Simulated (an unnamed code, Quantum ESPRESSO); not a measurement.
# The work function of Al(111), 5 layers, one monolayer of Li on top sites, level by level, part 2 of 5

Aim: the work function of each face of Al(111), 5 layers, one monolayer of Li on top sites, and how it moves with functional, pseudopotentials and boundary condition.

Quantum ESPRESSO 7.5; plane-wave DFT, PBE, GBRV ultrasoft pseudopotentials; geometry and cross-check by the unnamed code with PAW datasets.

So far. Step 2 (Relaxation with the unnamed code): The relaxation lowers the energy by 10 meV an atom. Held were the atoms numbered 1, 2 and 3; the forces quoted are those on the free ones.

### Step 3. Self-consistent run

The two faces differ, so the slab has a dipole. tefield with eamp = 0 and dipfield cancel the false field of the periodic images; the ramp (emaxpos, eopreg) must lie in the vacuum. pw.x drops all symmetry for this, which costs k-points.

Level of this step: plane-wave DFT, PBE, GBRV ultrasoft pseudopotentials (Quantum ESPRESSO 7.5).

Input file scf.in:

```
&control
  prefix = 'scf'
  outdir = './out'
  pseudo_dir = './pseudo'
  calculation = 'scf'
  tprnfor = .true.
  tefield = .true.
  dipfield = .true.
/
&system
  ibrav = 0
  nat = 6
  ntyp = 2
  ecutwfc = 40
  ecutrho = 200
  occupations = 'smearing'
  smearing = 'mv'
  degauss = 0.02
  edir = 3
  emaxpos = 0.97
  eopreg = 0.04
  eamp = 0.0
/
&electrons
  conv_thr = 1e-07
  mixing_beta = 0.4
  electron_maxstep = 120
  mixing_mode = 'local-TF'
/
ATOMIC_SPECIES
  Al  26.9815  al_pbe_v1.uspp.F.UPF
  Li  6.9400  li_pbe_v1.4.uspp.F.UPF
CELL_PARAMETERS angstrom
  2.86378246382125 0.00000000000000 0.00000000000000
  1.43189123191063 2.48010836458159 0.00000000000000
  0.00000000000000 0.00000000000000 28.35307436090000
ATOMIC_POSITIONS crystal
  Al  0.666666666667 0.666666666667 0.292737214100
  Al  0.000000000000 0.000000000000 0.375206880700
  Al  0.333333333333 0.333333333333 0.457676547400
  Al  0.666666666667 0.666666666667 0.539341596052
  Al  0.000000000000 -0.000000000000 0.621341871367
  Li  0.000000000000 -0.000000000000 0.718544730803
K_POINTS automatic
  12 12 1 0 0 0
```

Launch:

```console
$ OMP_NUM_THREADS=1 mpirun -n 2 pw.x -nk 2 -in scf.in > scf.out
```

What it wrote:

```text
Program PWSCF v.7.5 starts
[citation notice left out]

     Parallel version (MPI & OpenMP), running on       2 processor cores
     Number of MPI processes:                 2
     Threads/MPI process:                     1

     MPI processes distributed on     1 nodes
[...]
Current dimensions of program PWSCF are:
     Max number of different atomic species (ntypx) = 10
     Max number of k-points (npk) =  40000
     Max angular momentum in pseudopotentials (lmaxx) =  4
     Presently no symmetry can be used with electric field

     K-points division:     npool     =       2
     Subspace diagonalization in iterative solution of the eigenvalue problem:
     a serial algorithm will be used

     G-vector sticks info
     --------------------
     sticks:   dense  smooth     PW     G-vecs:    dense   smooth      PW
     Sum         409     313    109                64777    46307    9271

     Using Slab Decomposition

     bravais-lattice index     =            0
     lattice parameter (alat)  =       5.4118  a.u.
     unit-cell volume          =    1358.9624 (a.u.)^3
     number of atoms/cell      =            6
     number of atomic types    =            2
     number of electrons       =        18.00
     number of Kohn-Sham states=           13
     kinetic-energy cutoff     =      40.0000  Ry
     charge density cutoff     =     200.0000  Ry
     scf convergence threshold =      1.0E-07
     mixing beta               =       0.4000
     number of iterations used =            8  local-TF  mixing
     Exchange-correlation=  SLA  PW   PBX  PBC
                           (   1   4   3   4   0   0   0)

     celldm(1)=   5.411765  celldm(2)=   0.000000  celldm(3)=   0.000000
     celldm(4)=   0.000000  celldm(5)=   0.000000  celldm(6)=   0.000000

     crystal axes: (cart. coord. in units of alat)
               a(1) = (   1.000000   0.000000   0.000000 )
               a(2) = (   0.500000   0.866025   0.000000 )
               a(3) = (   0.000000   0.000000   9.900568 )

     reciprocal axes: (cart. coord. in units 2 pi/alat)
               b(1) = (  1.000000 -0.577350  0.000000 )
               b(2) = (  0.000000  1.154701  0.000000 )
               b(3) = (  0.000000  0.000000  0.101004 )

     PseudoPot. # 1 for Al read from file:
     ./pseudo/al_pbe_v1.uspp.F.UPF
     Pseudo is Ultrasoft + core correction, Zval =  3.0
     Generated by new atomic code, or converted to UPF format
     Using radial grid of  893 points,  3 beta functions with:
                l(1) =   0
                l(2) =   1
                l(3) =   2
     Q(r) pseudized with  8 coefficients,  rinner =    0.900   0.900   0.900
                                                       0.900   0.900

     PseudoPot. # 2 for Li read from file:
     ./pseudo/li_pbe_v1.4.uspp.F.UPF
     Pseudo is Ultrasoft, Zval =  3.0
     Generated by new atomic code, or converted to UPF format
     Using radial grid of  751 points,  5 beta functions with:
                l(1) =   0
                l(2) =   0
                l(3) =   0
                l(4) =   1
                l(5) =   1
     Q(r) pseudized with 10 coefficients,  rinner =    1.150   1.150   1.150

     atomic species   valence    mass     pseudopotential
     Al                3.00    26.98150     Al( 1.00)
     Li                3.00     6.94000     Li( 1.00)

     No symmetry found

   Cartesian axes

     site n.     atom                  positions (alat units)
         1        Al     tau(   1) = (   1.0000000   0.5773503   2.8982648  )
         2        Al     tau(   2) = (   0.0000000   0.0000000   3.7147614  )
         3        Al     tau(   3) = (   0.5000000   0.2886751   4.5312580  )
         4        Al     tau(   4) = (   1.0000000   0.5773503   5.3397884  )
         5        Al     tau(   5) = (   0.0000000   0.0000000   6.1516377  )
         6        Li     tau(   6) = (   0.0000000   0.0000000   7.1140013  )

     number of k points=    74  Marzari-Vanderbilt smearing, width (Ry)=  0.0200
                       cart. coord. in units 2pi/alat
        k(    1) = (   0.0000000   0.0000000   0.0000000), wk =   0.0138889
        k(    2) = (   0.0000000   0.0962250   0.0000000), wk =   0.0277778
        k(    3) = (   0.0000000   0.1924501   0.0000000), wk =   0.0277778
        k(    4) = (   0.0000000   0.2886751   0.0000000), wk =   0.0277778
        k(    5) = (   0.0000000   0.3849002   0.0000000), wk =   0.0277778
        k(    6) = (   0.0000000   0.4811252   0.0000000), wk =   0.0277778
        k(    7) = (   0.0000000  -0.5773503   0.0000000), wk =   0.0138889
        k(    8) = (   0.0833333  -0.0481125   0.0000000), wk =   0.0277778
        k(    9) = (   0.0833333   0.0481125   0.0000000), wk =   0.0277778
        k(   10) = (   0.0833333   0.1443376   0.0000000), wk =   0.0277778
[...]
k(   74) = (  -0.5000000  -0.2886751   0.0000000), wk =   0.0138889

     Dense  grid:    64777 G-vectors     FFT dimensions: (  25,  25, 243)

     Smooth grid:    46307 G-vectors     FFT dimensions: (  24,  24, 216)

     Initial potential from superposition of free atoms

     starting charge      17.5369, renormalised to      18.0000

     negative rho (up, down):  1.522E-04 0.000E+00

     Adding external electric field

     Computed dipole along edir(3) :
        Dipole                5.3678 Ry au,         13.6436 Debye
        Dipole field          0.0496 Ry au,

        Potential amp.       -5.1062 Ry
        Total length         51.4364 bohr

     Starting wfcs are   25 randomized atomic wfcs

     Self-consistent Calculation

     iteration #  1     ecut=    40.00 Ry     beta= 0.40
     Davidson diagonalization with overlap
     ethr =  1.00E-02,  avg # of iterations = 15.3

     negative rho (up, down):  5.648E-01 0.000E+00

     Adding external electric field

     Computed dipole along edir(3) :
        Dipole              -15.9714 Ry au,        -40.5952 Debye
        Dipole field         -0.1477 Ry au,

        Potential amp.       15.1930 Ry
        Total length         51.4364 bohr

     total energy              =      41.98427090 Ry
     estimated scf accuracy    <    1366.03488218 Ry

     iteration #  2     ecut=    40.00 Ry     beta= 0.40
[...]
negative rho (up, down):  3.651E-01 0.000E+00

[...]
Dipole               -2.0020 Ry au,         -5.0885 Debye
[...]
total energy              =     -54.04215618 Ry
     estimated scf accuracy    <     102.79200170 Ry

     iteration # 12     ecut=    40.00 Ry     beta= 0.40
[...]
negative rho (up, down):  1.293E-01 0.000E+00

[...]
Dipole                0.5298 Ry au,          1.3466 Debye
[...]
total energy              =     -43.64936831 Ry
     estimated scf accuracy    <     297.50077646 Ry

[... 27 further iterations ...]
     iteration # 40     ecut=    40.00 Ry     beta= 0.40
[...]
negative rho (up, down):  7.997E-04 0.000E+00

[...]
Dipole                0.0017 Ry au,          0.0044 Debye
[...]
total energy              =     -47.94845835 Ry
     estimated scf accuracy    <       0.00034744 Ry

     iteration # 41     ecut=    40.00 Ry     beta= 0.40
[...]
negative rho (up, down):  1.334E-03 0.000E+00

[...]
Dipole                0.0113 Ry au,          0.0288 Debye
[...]
total energy              =     -47.94848741 Ry
     estimated scf accuracy    <       0.00036797 Ry

     iteration # 42     ecut=    40.00 Ry     beta= 0.40
[...]
negative rho (up, down):  9.560E-04 0.000E+00

[...]
Dipole                0.0103 Ry au,          0.0263 Debye
[...]
total energy              =     -47.94850623 Ry
     estimated scf accuracy    <       0.00006755 Ry

     iteration # 43     ecut=    40.00 Ry     beta= 0.40
[...]
negative rho (up, down):  5.430E-04 0.000E+00

[...]
Dipole                0.0108 Ry au,          0.0275 Debye
[...]
total energy              =     -47.94851650 Ry
     estimated scf accuracy    <       0.00002888 Ry

     iteration # 44     ecut=    40.00 Ry     beta= 0.40
[...]
negative rho (up, down):  3.290E-04 0.000E+00

[...]
Dipole                0.0114 Ry au,          0.0290 Debye
[...]
total energy              =     -47.94851484 Ry
     estimated scf accuracy    <       0.00000204 Ry

     iteration # 45     ecut=    40.00 Ry     beta= 0.40
[...]
negative rho (up, down):  2.532E-04 0.000E+00

[...]
Dipole                0.0099 Ry au,          0.0251 Debye
[...]
total energy              =     -47.94851374 Ry
     estimated scf accuracy    <       0.00001914 Ry

     iteration # 46     ecut=    40.00 Ry     beta= 0.40
[...]
negative rho (up, down):  1.591E-04 0.000E+00

[...]
Dipole                0.0106 Ry au,          0.0269 Debye
[...]
total energy              =     -47.94851325 Ry
     estimated scf accuracy    <       0.00003599 Ry

     iteration # 47     ecut=    40.00 Ry     beta= 0.40
[...]
negative rho (up, down):  1.475E-04 0.000E+00

[...]
Dipole                0.0106 Ry au,          0.0270 Debye
[...]
total energy              =     -47.94851346 Ry
     estimated scf accuracy    <       0.00000047 Ry

     iteration # 48     ecut=    40.00 Ry     beta= 0.40
[...]
negative rho (up, down):  1.483E-04 0.000E+00

[...]
Dipole                0.0104 Ry au,          0.0265 Debye
[...]
total energy              =     -47.94851345 Ry
     estimated scf accuracy    <       0.00000126 Ry

     iteration # 49     ecut=    40.00 Ry     beta= 0.40
[...]
negative rho (up, down):  1.510E-04 0.000E+00

[...]
Dipole                0.0092 Ry au,          0.0234 Debye
[...]
End of self-consistent calculation

          k = 0.0000 0.0000 0.0000 (  5891 PWs)   bands (ev):

   -45.4489  -9.4638  -8.7783  -7.6772  -6.1792  -4.3373  -2.4694  -0.5551
     0.5375   2.2925   4.1147   4.9656   5.7283

          k = 0.0000 0.0962 0.0000 (  5911 PWs)   bands (ev):

   -45.4473  -9.2968  -8.6119  -7.5117  -6.0151  -4.1751  -2.3150  -0.4179
     0.6856   2.4467   4.2613   5.1268   5.8875

          k = 0.0000 0.1925 0.0000 (  5863 PWs)   bands (ev):

   -45.4427  -8.7969  -8.1137  -7.0165  -5.5241  -3.6902  -1.8535  -0.0109
     1.1268   2.8983   4.6766   5.5905   6.2682

          k = 0.0000 0.2887 0.0000 (  5837 PWs)   bands (ev):

   -45.4365  -7.9669  -7.2868  -6.1949  -4.7104  -2.8895  -1.0909   0.6464
     1.8270   3.2852   3.9886   4.2921   5.2566

          k = 0.0000 0.3849 0.0000 (  5798 PWs)   bands (ev):

   -45.4303  -6.8122  -6.1368  -5.0531  -3.5826  -1.7945  -0.0718   0.8381
     1.4598   1.7614   2.5969   3.0423   4.0192

          k = 0.0000 0.4811 0.0000 (  5750 PWs)   bands (ev):

   -45.4258  -5.3407  -4.6724  -3.6039  -2.1804  -1.5043  -0.9529  -0.2515
     0.3837   1.3560   1.7223   2.5673   3.4807

[...]
the Fermi energy is     1.4649 ev

!    total energy              =     -47.94851349 Ry
     estimated scf accuracy    <       0.00000003 Ry
     smearing contrib. (-TS)   =      -0.00035185 Ry
     internal energy E=F+TS    =     -47.94816164 Ry

     The total energy is F=E-TS. E is the sum of the following terms:
     one-electron contribution =    -348.59980186 Ry
     hartree contribution      =     177.06433295 Ry
     xc contribution           =     -24.69671391 Ry
     ewald contribution        =     148.28402040 Ry
     electric field correction =       0.00000078 Ry

     convergence has been achieved in  49 iterations

     negative rho (up, down):  1.510E-04 0.000E+00

     Forces acting on atoms (cartesian axes, Ry/au):

     atom    1 type  1   force =     0.00000025    0.00000014   -0.00027343
     atom    2 type  1   force =    -0.00000002    0.00000013    0.00301032
     atom    3 type  1   force =     0.00000008    0.00000004   -0.00310284
     atom    4 type  1   force =     0.00000014    0.00000011   -0.00021538
     atom    5 type  1   force =     0.00000005    0.00000014    0.00015830
     atom    6 type  2   force =    -0.00000050   -0.00000056    0.00042303

     Total force =     0.004361     Total SCF correction =     0.000320

[...]
=------------------------------------------------------------------------------=
   JOB DONE.
=------------------------------------------------------------------------------=
[key lines of the parts left out:]
Dipole field          0.0001 Ry au,
```

Read from the output:

- free energy: -652.3728 eV
- Fermi energy: 1.465 eV
- dipole along the normal: 0.004872 e·Å

The run needed 49 iterations to bring the estimated error under 1e-07 Ry; the largest force on any atom, held or free, is 0.08 eV/Å.

### Step 4. Potential by pp.x

The vacuum level is read from the electrostatic potential (plot_num = 11), averaged over planes.

Input file pot.in:

```
&inputpp
  prefix = 'scf'
  outdir = './out'
  filplot = 'pot.dat'
  plot_num = 11
/
```

Launch:

```console
$ OMP_NUM_THREADS=1 mpirun -n 2 pp.x -in pot.in > pot.out
```

What it wrote:

```text
[banner, memory and clock lines left out]
Program POST-PROC v.7.5 starts

          URL

     ./out/scf.save/

     IMPORTANT: XC functional enforced from input :
     Exchange-correlation= PBE
                           (   1   4   3   4   0   0   0)
     Any further DFT definition will be discarded
     Please, verify this is what you really want

     negative rho (up, down):  1.510E-04 0.000E+00

     Adding external electric field

     Computed dipole along edir(3) :
        Dipole                0.0092 Ry au,          0.0234 Debye
        Dipole field          0.0001 Ry au,

        Potential amp.       -0.0088 Ry
        Total length         51.4364 bohr

     Calling punch_plot, plot_num =  11

     Adding external electric field

     Computed dipole along edir(3) :
        Dipole                0.0092 Ry au,          0.0234 Debye
        Dipole field          0.0001 Ry au,

        Potential amp.       -0.0088 Ry
        Total length         51.4364 bohr

     Writing data to file  pot.dat
     Message from routine chdens:
     namelist plot not found or invalid, exiting
```

This step gave:

```
work function of the upper face                                       : 3.918 eV
slope of the potential above                                          : 8.37e-4 eV/Å
upper vacuum line continued to the top atoms, over the Fermi level    : 3.913 eV
work function of the lower face                                       : 4.042 eV
slope of the potential below                                          : -1.86e-4 eV/Å
lower vacuum line continued to the bottom atoms, over the Fermi level : 4.041 eV
```

The potential energy, planar mean oscillates, so the rows of the table below give means over windows of 2.33 Å about each position, cut where the curve ends. Its maxima inside the range that stand out by 2 % of the span (Å: eV): 9.5: -0.498, 11.8: -0.478, 14.1: -0.610, 16.5: -0.541, 19.1: 2.05. Its minima: 8.3: -14.2, 10.6: -14.3, 13.0: -14.2, 15.3: -14.2, 17.6: -14.2, 20.4: -3.98.

Electrostatic potential energy of an electron, with the sawtooth; zero at the Fermi level. The potential energy, planar mean by z; means over each step:

z (Å), potential energy, planar mean (eV) and a bar from the least value:
```
     1.17        4.0 ##############################
     3.50        4.0 ##############################
     5.83        3.7 #############################
     8.16       -6.5 #
    10.48       -6.8 
    12.82       -6.8 
    15.14       -6.8 
    17.48       -6.7 
    19.80       -0.9 ################
    22.13        2.6 ##########################
    24.46        3.9 ##############################
    26.80        3.9 ##############################
```

Electrostatic potential energy in the ca plane at fractional y = 0.000, with atoms of Al and Li within 0.2 Å of it. With pseudopotentials it is smooth inside the atoms' cores, unlike the true potential.

Ten even steps from '0' (-32 eV) to '9' (4 eV), each cell a mean:
```
04799889999889884000268874447899999999999999
36888788998878886312589986678999999999999999
78887667887667888766899998889999999999999999
89886557887556889888999999899999999999999999
88886567887656888877899998889999999999999999
57887778888777887534689987778999999999999999
15888888999888885100378875457899999999999999
03799999999999974000168864547899999999999999
```
Columns run along c (16.0 Å, from fractional 0.39 to 0.95 of the cell; values clipped at the 3rd and 97th percentile), rows up along a (2.9 Å). Atoms in or near the plane, at fractional coordinates: Al at (0.62, 0.00), Li at (0.72, 0.00).

The vacuum is flat to 0.8 meV/Å, so its level is well defined. Inside the slab the curve depends on the local part of the pseudopotentials; only the vacuum level has a meaning of its own.

### Step 5. Planar and running averages

average.x takes the planar mean and smooths it over a window of one repeat.

Input file avg.in:

```
1
pot.dat
1.0
485
3
4.4186872413
```

Launch:

```console
$ OMP_NUM_THREADS=1 average.x < avg.in > avg.out
```

What it wrote:

```text
[banner, memory and clock lines left out]
Program AVERAGE v.7.5 starts

          URL

     Reading header from file  pot.dat
     Reading data from file  pot.dat
     Output written to file avg.dat

[...]
```

Read from the output:

```
average.x's running mean inside the slab, on the run's own zero                  : -5.305 eV
mean potential by an exact Fourier window inside the slab, on the run's own zero : -5.305 eV
```

The potential energy (planar mean) oscillates, so the rows of the table below give means over windows of 2.34 Å about each position, cut where the curve ends. Its maxima inside the range that stand out by 2 % of the span (Å: eV): 9.5: -0.545, 11.8: -0.521, 14.1: -0.640, 16.4: -0.554, 19.1: 2.03. Its minima: 8.3: -14.2, 10.6: -14.3, 13.0: -14.3, 15.3: -14.2, 17.6: -14.2, 20.4: -3.98.

Electrostatic potential energy of an electron, with the sawtooth; zero at the Fermi level; window 2.3383 Å. The potential energy by z; means over each step:

```csv
z (Å),planar mean (eV),running mean (eV)
1.17,4.04,4.03
3.51,4.04,4.04
5.85,3.67,3.07
8.19,-6.50,-5.61
10.53,-6.76,-6.77
12.87,-6.77,-6.80
15.21,-6.77,-6.82
17.55,-6.62,-6.13
19.89,-0.965,-1.16
22.23,2.83,2.36
24.57,3.91,3.90
26.91,3.93,3.93
```

Where the running mean is not flat inside, average.x's window, rounded to the grid, doesn't match the spacings there.

(Continued in part 3 of 5.)

[Logs are printed without paths, hosts, clocks, repeated set-up lines and the standing remarks that a program may print on its own settings, such as how far it seeks lower states.]

[Hosts, paths, dates, database ids (printed as entryN), source tags and the programs' standing remarks are cut or masked in the printed files.]

[Maps of the electrostatic potential energy from the unnamed code leave out the sawtooth potential of an applied field or a dipole correction, so their vacuum need not be flat; planar profiles and work functions include it.]
